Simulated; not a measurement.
# Grüneisen parameters and expansion of BiN (hypothetical, Fm-3m)

Which modes of BiN (hypothetical) drive its thermal expansion? The crystal structure is hypothetical: it was made by swapping elements on a known structure type.

Program: an electronic-structure code. Level of theory: DFT PBE, scalar-relativistic, plane waves, PAW. Results are calculated unless marked as measured.

### Step 1. The structure

The structure is cubic, space group Fm-3m (No. 225). Conventional cell: a = 4.051 Å, b = 4.051 Å, c = 4.051 Å, α = 90.00°, β = 90.00°, γ = 90.00°. Nearest to Bi lie 6 N at 2.03 Å. N has 6 Bi at 2.03 Å nearest. Farther neighbours and most contacts between anions are not listed.

### Step 2. Probe on a coarse mesh

A cheap single point shows whether the cell is a metal or an insulator and how far it is from rest; that sets the k-mesh and the occupations of what follows.

Contents of input.yaml:

```yaml
crystal:
  lattice:
    - [0.0, 2.02566, 2.02566]
    - [2.02566, 0.0, 2.02566]
    - [2.02566, 2.02566, 0.0]
  atoms:
    - { symbol: Bi, position: [0.0, 0.0, 0.0] }
    - { symbol: "N", position: [0.5, 0.5, 0.5] }
kpoints:
  mp_grid: { grid: [8, 8, 8] }
hamiltonian:
  xc: pbe
scf:
  occupations: { method: gaussian, width: 0.1 }
output:
  forces: true
  stress: true
  eigenvalues: true
```

On the command line:

```
$ dft run input.yaml --threads 4 --pin off --max-ram 8192MiB --backend cpu --events-out ev --progress --plain --runs-dir out
```

Numbers of over 12 decimals in the logs are rounded to 6 here.

The log of the run:

```text
Engine: dft, aarch64-unknown-linux-gnu
Pseudopotentials: kind: paw
Pseudopotential: Bi, paw, valence charge 15, recommended cutoff 420 eV (normal), Bi.paw
Pseudopotential: N, paw, valence charge 5, recommended cutoff 420 eV (normal), N.paw
Functional definition: PBE
  parameter kappa = 0.804
  parameter beta = 0.066725
  exchange = pbe_x(kappa = kappa, mu = beta*pi^2/3)
  correlation = pbe_c(beta = beta)
Crystal: 2 atoms, lattice volume = 16.624 Å³
Basis set: ecut = 420 eV, 331 PW (Γ), exchange–correlation on 40×40×40 points (8 copies of the dense FFT grid, shifted against one another)
Bands: 14, of which v1, the nominal top of the filled ones, is band 10 counted from 1 (9 counted from 0)
Symmetry: 48 space group operations
Space group: Fm-3m (ITA 225), of the structure as read, at distance tolerance 2.6e-5 Å
k-points: 29 of 512
Non-local potential: Bi, projectors of the file, l = 0: 2, l = 1: 2, l = 2: 2, l = 3: 2
Non-local potential: N, projectors of the file, l = 0: 2, l = 1: 2, l = 2: 1
PAW form: soft (Blöchl's): semilocal exchange-correlation on the pseudo side does not see the compensation charge
PAW one-centre angular grid: Bi, 590 points (default); XC on 64 Gauss nodes
PAW one-centre angular grid: N, 110 points (default); XC on 64 Gauss nodes
Initial density: superposition of atomic densities (neutral atoms: chi_scale 0, normalization atom), corrected by the library's trained network
Initial wavefunctions: pseudopotential atomic-orbital guess
Functional: x = pbe(κ = 0.804, μ = 0.219515), c = pbe(β = 0.066725)
SCF iter   1: F=—  HF=-12766.940226 eV  |F-HF|=—  |Δ(HF+E_count)|=         —  Δρ=1.93e-2  dr2=3.17e-2  ethr=1.77e-3  ⟨swp⟩=5.8  Hψ=2356  notcnv=0
preconditioner: auto → none  [metal: Δε(μ)=0.016 eV  Ē_g=24.659 eV  σ=0.100 eV  W_gap=0.09  n_scr=8 (ndim 8)  ℏωp=40.7 eV  f_vac=0.000  D(μ)=1.06/eV (n_scr^D=14)  sad-step TF]
SCF iter   2: F=—  HF=-12766.937719 eV  |F-HF|=—  |Δ(HF+E_count)|=   2.51e-3  Δρ=1.19e-2  dr2=1.36e-2  ethr=1.58e-4  ⟨swp⟩=1.4  Hψ=652  notcnv=0
SCF iter   3: F=—  HF=-12766.935292 eV  |F-HF|=—  |Δ(HF+E_count)|=   2.43e-3  Δρ=9.05e-4  dr2=8.47e-5  ethr=6.82e-5  ⟨swp⟩=2.1  Hψ=530  notcnv=0
SCF iter   4: F=—  HF=-12766.935314 eV  |F-HF|=—  |Δ(HF+E_count)|=   2.15e-5  Δρ=2.91e-4  dr2=7.32e-6  ethr=4.23e-7  ⟨swp⟩=2.2  Hψ=710  notcnv=0
iter 5 did not close the SCF: its close was put off for the readings that it lacked (scf_convergence_deferred on its scf_iter line)
SCF iter   5: F=-12766.935314 eV  HF=-12766.935314 eV  |F-HF|=9.67e-9  |Δ(HF+E_count)|=   2.78e-7  Δρ=2.67e-5  dr2=5.07e-8  ethr=3.66e-8  ⟨swp⟩=2.0  Hψ=676  notcnv=0
SCF iter   6: F=-12766.935314 eV  HF=-12766.935314 eV  |F-HF|=5.68e-10  |Δ(HF+E_count)|=   5.16e-9  Δρ=4.19e-6  dr2=9.21e-10  ethr=2.53e-10  ⟨swp⟩=5.2  Hψ=2314  notcnv=0
SCF 1 converged in 6 iterations: F = -12766.935314 eV  dr2 = 9.21e-10
  greatest PAW one-centre occupation: 0.996 electrons in one spin orbital (limit 2), on the Bi atom at site 0 (counted from 0), in its partial waves of l = 2
SCF converged after 6 iterations
Free energy (F): -12766.935314 eV
Harris-Foulkes:  -12766.935314 eV  (|F-HF|=5.68e-10)
Internal energy: -12766.930128 eV  (E = F + TS)
E sigma→0 (E₀):  -12766.932721 eV
Entropy (-TS):   -0.005186 eV (-2.593 meV/atom)
Fermi energy:    32.409097 eV
--- Per-component energies (eV) ---
  E_band       = 276.278514
  E_kinetic    = 481.810115
  E_local      = -766.707532  (includes V_loc(G=0)·N_el)
  E_nonlocal   = 622.701988
  E_hartree    = 244.313258
  E_xc         = -227.718185
  E_vxc        = -242.424193  (∫ρ·V_xc dr)
  E_paw        = -10793.833540  (= ΣΔE_a)
  E_vpaw       = -307.728169  (= ΣTr[D̂ρ^β])
  E_aug_tail   = -0.000232  (compensation charges beyond the density's cutoff)
  E_ewald      = -2327.496000
  E_smearing   = -0.005186  (= −TS)
  E_closure    = 0.000000  (closes the sum)
  Σ components = -12766.935314   (vs F -12766.935314, Δ=0.00e0)
--- Forces (eV/Å), atoms counted from 1 ---
  atom   1  Bi    -0.00000000     0.00000000    -0.00000000
  atom   2  N      0.00000000    -0.00000000    -0.00000000
  max |Σ_I F_I| component: 1.06e-29 eV/Å
--- Stress (GPa, compression-positive) ---
      410.255243       0.000000       0.000000
       -0.000000     410.255243       0.000000
        0.000000       0.000000     410.255243
  P = ⅓ Tr σ = 410.2552 GPa (4102.552 kbar)
--- Band table (eV; the first three rows and the last of 29) ---
  k-point 0: bands = [... 6 lower, 24.7090, 24.7090, 24.7090, 28.3758, 36.9774, 43.5170, 43.5170, 43.5170]
  k-point 1: bands = [... 6 lower, 22.8630, 25.0667, 25.0667, 29.9882, 36.4274, 41.2680, 41.7637, 41.7637]
  k-point 2: bands = [... 6 lower, 19.8440, 25.9783, 25.9783, 31.2696, 35.1422, 38.6275, 38.6275, 41.1267]
  k-point 28: bands = [... 6 lower, 18.5047, 19.3103, 19.3103, 31.8284, 36.3020, 36.3020, 37.4206, 45.2990]
```

Elapsed: 0.76 s, on 4 threads of Arm Neoverse V2, shared host; peak memory 0.26 GiB.

This step gave:

| Quantity | Value |
| --- | --- |
| pressure | 410.3 GPa |
| volume per atom | 8.312 Å³ |
| gap on the k-mesh | 0.03236 eV |

The start is under 410 GPa at this level and looks like a metal on this mesh.

### Step 3. A loose first relaxation

The start is far from rest, so a relaxation with loose thresholds first brings it near the minimum.

Changes to input.yaml since step 2:

```diff
@@ -18 +18,6 @@
   eigenvalues: true
+relax:
+  adjacent_minimum: "off"
+  f_tol: 0.05
+  max_steps: 80
+  cell: { stress_tol: 0.5 }
```

The log of the run:

```text
[...]
Crystal: 2 atoms, lattice volume = 16.624 Å³
Basis set: ecut = 420 eV, 331 PW (Γ), exchange–correlation on 40×40×40 points (8 copies of the dense FFT grid, shifted against one another)
Bands: 14, of which v1, the nominal top of the filled ones, is band 10 counted from 1 (9 counted from 0)
Symmetry: 48 space group operations
[...]
k-points: 29 of 512
[...]
SCF iter   1: F=—  HF=-12766.940226 eV  |F-HF|=—  |Δ(HF+E_count)|=         —  Δρ=1.93e-2  dr2=3.17e-2  ethr=1.77e-3  ⟨swp⟩=5.8  Hψ=2356  notcnv=0
[...]
SCF iter   6: F=-12766.935314 eV  HF=-12766.935314 eV  |F-HF|=5.68e-10  |Δ(HF+E_count)|=   5.16e-9  Δρ=4.19e-6  dr2=9.21e-10  ethr=2.53e-10  ⟨swp⟩=5.2  Hψ=2314  notcnv=0
SCF 1 converged in 6 iterations: F = -12766.935314 eV  dr2 = 9.21e-10
[...]
relax step   1: F+E_penalty+E_count = -12766.93531390 eV  Δ(F+E_penalty+E_count) = +0.000e0 eV  max|allowed force component| = 7.494e-30 eV/Å  Δτ_max = 0.0000 Å  P = +410.255 GPa  Ω = 16.624 Å³  (6 SCF iters, dr2 threshold 1.00e-7 eV, accepted)
Crystal: 2 atoms, lattice volume = 19.175 Å³
Basis set: ecut = 420 eV, 339 PW (Γ), exchange–correlation on 40×40×40 points (8 copies of the dense FFT grid, shifted against one another)
[...]
iter 1 solved again at ethr=2.16e-3 eV; its pass at ethr=3.10e-3 eV (dr2=4.31e-1 eV) is discarded
[...]
SCF iter   6: F=-12772.040593 eV  HF=-12772.040593 eV  |F-HF|=5.11e-9  |Δ(HF+E_count)|=   7.86e-8  Δρ=1.07e-5  dr2=6.79e-9  ethr=8.34e-10  ⟨swp⟩=4.9  Hψ=2129  notcnv=0
SCF 2 converged in 6 iterations: F = -12772.040593 eV  dr2 = 6.79e-9
[...]
relax step   2: F+E_penalty+E_count = -12772.04059323 eV  Δ(F+E_penalty+E_count) = -5.105e0 eV  max|allowed force component| = 4.733e-30 eV/Å  Δτ_max = 0.0000 Å  P = +245.248 GPa  Ω = 19.175 Å³  energy of the carried Pulay correction = -9.691e-3 eV  (6 SCF iters, dr2 threshold 2.00e-7 eV, accepted)
Crystal: 2 atoms, lattice volume = 21.976 Å³
Basis set: ecut = 420 eV, 411 PW (Γ), exchange–correlation on 40×40×40 points (8 copies of the dense FFT grid, shifted against one another)
[...]
SCF iter   6: F=-12775.297568 eV  HF=-12775.297568 eV  |F-HF|=6.08e-9  |Δ(HF+E_count)|=   2.30e-7  Δρ=8.40e-6  dr2=5.65e-9  ethr=1.00e-9  ⟨swp⟩=6.6  Hψ=2086  notcnv=0
SCF 3 converged in 6 iterations: F = -12775.297568 eV  dr2 = 5.65e-9
[...]
relax step   3: F+E_penalty+E_count = -12775.29756849 eV  Δ(F+E_penalty+E_count) = -3.257e0 eV  max|allowed force component| = 2.104e-29 eV/Å  Δτ_max = 0.0000 Å  P = +137.898 GPa  Ω = 21.976 Å³  energy of the carried Pulay correction = -1.886e-2 eV  (6 SCF iters, dr2 threshold 2.00e-7 eV, accepted)
[... from here on, the SCF cycles and remarks between the steps are left out ...]
relax step   4: F+E_penalty+E_count = -12777.22981223 eV  Δ(F+E_penalty+E_count) = -1.932e0 eV  max|allowed force component| = 3.911e-30 eV/Å  Δτ_max = 0.0000 Å  P = +66.021 GPa  Ω = 25.118 Å³  energy of the carried Pulay correction = -2.772e-2 eV  (6 SCF iters, dr2 threshold 2.00e-7 eV, accepted)
relax step   5: F+E_penalty+E_count = -12778.07073317 eV  Δ(F+E_penalty+E_count) = -8.409e-1 eV  max|allowed force component| = 5.489e-30 eV/Å  Δτ_max = 0.0000 Å  P = +16.747 GPa  Ω = 28.547 Å³  energy of the carried Pulay correction = -3.603e-2 eV  (6 SCF iters, dr2 threshold 2.00e-7 eV, accepted)
relax step   6: F+E_penalty+E_count = -12778.14321663 eV  Δ(F+E_penalty+E_count) = -7.248e-2 eV  max|allowed force component| = 6.968e-30 eV/Å  Δτ_max = 0.0000 Å  P = -2.093 GPa  Ω = 30.263 Å³  energy of the carried Pulay correction = -3.975e-2 eV  (6 SCF iters, dr2 threshold 2.00e-7 eV, accepted)
relax step   7: F+E_penalty+E_count = -12778.14496059 eV  Δ(F+E_penalty+E_count) = -1.744e-3 eV  max|allowed force component| = 4.470e-30 eV/Å  Δτ_max = 0.0000 Å  P = -0.013 GPa  Ω = 30.062 Å³  energy of the carried Pulay correction = -3.933e-2 eV  (6 SCF iters, dr2 threshold 2.00e-7 eV, accepted)
relax step   8: F+E_penalty+E_count = -12778.74685753 eV  Δ(F+E_penalty+E_count) = -6.019e-1 eV  max|allowed force component| = 5.193e-30 eV/Å  Δτ_max = 0.0000 Å  P = +20.667 GPa  Ω = 30.062 Å³  stress off target by 2.07e1 GPa  SCF on the basis re-selected at this cell (its energy is not comparable with the rows above)  (6 SCF iters)
relax step   9: F+E_penalty+E_count = -12778.92307288 eV  Δ(F+E_penalty+E_count) = -1.762e-1 eV  max|allowed force component| = 1.762e-29 eV/Å  Δτ_max = 0.0000 Å  P = +8.641 GPa  Ω = 32.088 Å³  energy of the carried Pulay correction = -5.014e-3 eV  (6 SCF iters, dr2 threshold 2.00e-7 eV, accepted)
relax step  10: F+E_penalty+E_count = -12778.96668133 eV  Δ(F+E_penalty+E_count) = -4.361e-2 eV  max|allowed force component| = 3.458e-29 eV/Å  Δτ_max = 0.0000 Å  P = +1.401 GPa  Ω = 33.719 Å³  energy of the carried Pulay correction = -1.095e-2 eV  (6 SCF iters, dr2 threshold 2.00e-7 eV, accepted)
relax step  11: F+E_penalty+E_count = -12778.96680130 eV  Δ(F+E_penalty+E_count) = -1.200e-4 eV  max|allowed force component| = 5.029e-30 eV/Å  Δτ_max = 0.0000 Å  P = +0.095 GPa  Ω = 34.054 Å³  energy of the carried Pulay correction = -1.240e-2 eV  (6 SCF iters, dr2 threshold 2.00e-7 eV, accepted)
Basis set: ecut = 420 eV, 645 PW (Γ), exchange–correlation on 50×50×50 points (8 copies of the dense FFT grid, shifted against one another)
[...]
SCF iter   6: F=-12778.979618 eV  HF=-12778.979618 eV  |F-HF|=7.28e-12  |Δ(HF+E_count)|=   1.06e-9  Δρ=2.39e-7  dr2=1.39e-11  ethr=1.46e-12  ⟨swp⟩=2.2  Hψ=1375  notcnv=0
SCF 12 converged in 6 iterations: F = -12778.979618 eV  dr2 = 1.39e-11
relax step  12: F+E_penalty+E_count = -12778.97961822 eV  Δ(F+E_penalty+E_count) = -1.282e-2 eV  max|allowed force component| = 3.648e-30 eV/Å  Δτ_max = 0.0000 Å  P = +0.173 GPa  Ω = 34.054 Å³  stress off target by 1.73e-1 GPa  SCF on the basis re-selected at this cell (its energy is not comparable with the rows above)  (6 SCF iters)
[...]
SCF converged after 6 iterations
Free energy (F): -12778.979618 eV
[...]
Internal energy: -12778.979611 eV  (E = F + TS)
E sigma→0 (E₀):  -12778.979614 eV
Entropy (-TS):   -0.000008 eV (-0.004 meV/atom)
Fermi energy:    12.883619 eV
[...]
--- Stress (GPa, compression-positive) ---
        0.173325      -0.000000      -0.000000
       -0.000000       0.173325      -0.000000
       -0.000000      -0.000000       0.173325
  P = ⅓ Tr σ = 0.1733 GPa (1.733 kbar)
--- Band table (eV; the first three rows and the last of 29) ---
  k-point 0: bands = [... 6 lower, 5.5333, 10.7154, 10.7154, 10.7154, 19.0579, 19.0579, 19.0579, 21.8745]
  k-point 1: bands = [... 6 lower, 5.0153, 10.7756, 10.7756, 11.0145, 17.4084, 18.3088, 18.3088, 20.9390]
  k-point 2: bands = [... 6 lower, 3.7736, 10.9478, 10.9478, 11.5639, 15.2403, 16.9456, 16.9456, 20.8419]
  k-point 28: bands = [... 6 lower, 2.7447, 7.3632, 7.3632, 12.2215, 15.1046, 17.2802, 17.2802, 23.1970]
--- Relaxed structure (10 steps of the walk, 10 accepted, 2 SCFs on fresh bases) ---
  F+E_penalty+E_count = -12778.97961822 eV   max|allowed force component| = 3.648e-30 eV/Å   (the final SCF, on the basis selected at the relaxed cell)
  cell:  # Å, volume = 34.0544 Å³
    - [0, 2.572653, 2.572653]
    - [2.572653, 0, 2.572653]
    - [2.572653, 2.572653, 0]
  atoms:
    - { symbol: Bi, position: [0, 0, 0] }
    - { symbol: N, position: [0.5, 0.5, 0.5] }
```

It took 3 s on 4 threads; peak memory 0.29 GiB.

Relaxation path:

| step | energy less that of the first step (eV) | largest force component (eV/Å) | pressure (GPa) | volume (Å³) |
| --- | --- | --- | --- | --- |
| 1 | 0.0000 | 0.0000 | 410.26 | 16.62 |
| 2 | -5.1053 | 0.0000 | 245.25 | 19.18 |
| 3 | -8.3623 | 0.0000 | 137.90 | 21.98 |
| 4 | -10.2945 | 0.0000 | 66.02 | 25.12 |
| 5 | -11.1354 | 0.0000 | 16.75 | 28.55 |
| 6 | -11.2079 | 0.0000 | -2.09 | 30.26 |
| 7 | -11.2096 | 0.0000 | -0.01 | 30.06 |
| 8* | -11.8115 | 0.0000 | 20.67 | 30.06 |
| 9 | -11.9878 | 0.0000 | 8.64 | 32.09 |
| 10 | -12.0314 | 0.0000 | 1.40 | 33.72 |
| 11 | -12.0315 | 0.0000 | 0.10 | 34.05 |
| 12* | -12.0443 | 0.0000 | 0.17 | 34.05 |

Relaxation steps marked * repeat the geometry before them on a plane-wave basis chosen anew for their cell, so energy and pressure can jump there.

Forces are held to the 48 operations that the run works with; a distortion that breaks them can't arise in this run.

```csv
cell as run,before,after,change
a (Å),2.865,3.638,+27.0 %
b (Å),2.865,3.638,+27.0 %
c (Å),2.865,3.638,+27.0 %
volume (Å³/atom),8.31,17.03,+104.9 %
```

Final coordinates:

```xyz
2
Lattice="0.0000 2.5727 2.5727 2.5727 0.0000 2.5727 2.5727 2.5727 0.0000" Properties=species:S:1:pos:R:3 pbc="T T T"
Bi    0.0000    0.0000    0.0000
N     2.5727    2.5727    2.5727
```

Numbers from this step:

```
pressure          : 0.1733 GPa
volume per atom   : 17.03 Å³
gap on the k-mesh : 0.5116 eV
```

The relaxation ends with a pressure of 0.17 GPa.

[end of part 1 of 4]

[Logs are printed without paths, hosts, clocks, repeated set-up lines and the standing remarks that a program may print on its own settings, such as how far it seeks lower states.]

[Hosts, paths, dates, database ids (printed as entryN), source tags and the programs' standing remarks are cut or masked in the printed files.]

[A step with changed settings may run another functional than the one named; its input shows which.]

[Of the runs on displaced cells, only some may be shown.]
